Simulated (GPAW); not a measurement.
Records of electronic-structure calculations.

```
! title: Ta2CS2 MXene monolayer: work function by functional and basis
! method: GPAW, PAW setups; slab in vacuum (and 2 further levels or steps)
! program: GPAW 26.7.0
! settings of one run: mode pw, cutoff 500 eV, PBE, k mesh (12, 12), fermi-dirac smearing, smearing width 0.05 eV, nbands 160, dipole on, probe 6.8 Å, vac 9 Å
! cost: 9 runs, 29 min in all on 1 thread of Arm Neoverse V2, shared host (the runs of this entry)
! notes: The layer’s cell and atoms come from the relaxation; spin-orbit coupling and temperature are left out.
! work function, upper and lower face: 5.379 and 5.390 eV
! dipole along the normal: 5.3e-4 e Å
CELL_PARAMETERS angstrom
3.28852 0.00000 0.00000
-1.64426 2.84794 0.00000
0.00000 0.00000 23.62500
ATOMIC_POSITIONS crystal
S 0.33333 0.66667 0.38095
Ta 0.66667 0.33333 0.44974
C 0.00000 0.00000 0.50000
Ta 0.33333 0.66667 0.55026
S 0.66667 0.33333 0.61905
```

[Logs are printed without paths, hosts, clocks, repeated set-up lines and the standing remarks that a program may print on its own settings, such as how far it seeks lower states.]

[Hosts, paths, dates, database ids (printed as entryN), source tags and the programs' standing remarks are cut or masked in the printed files.]
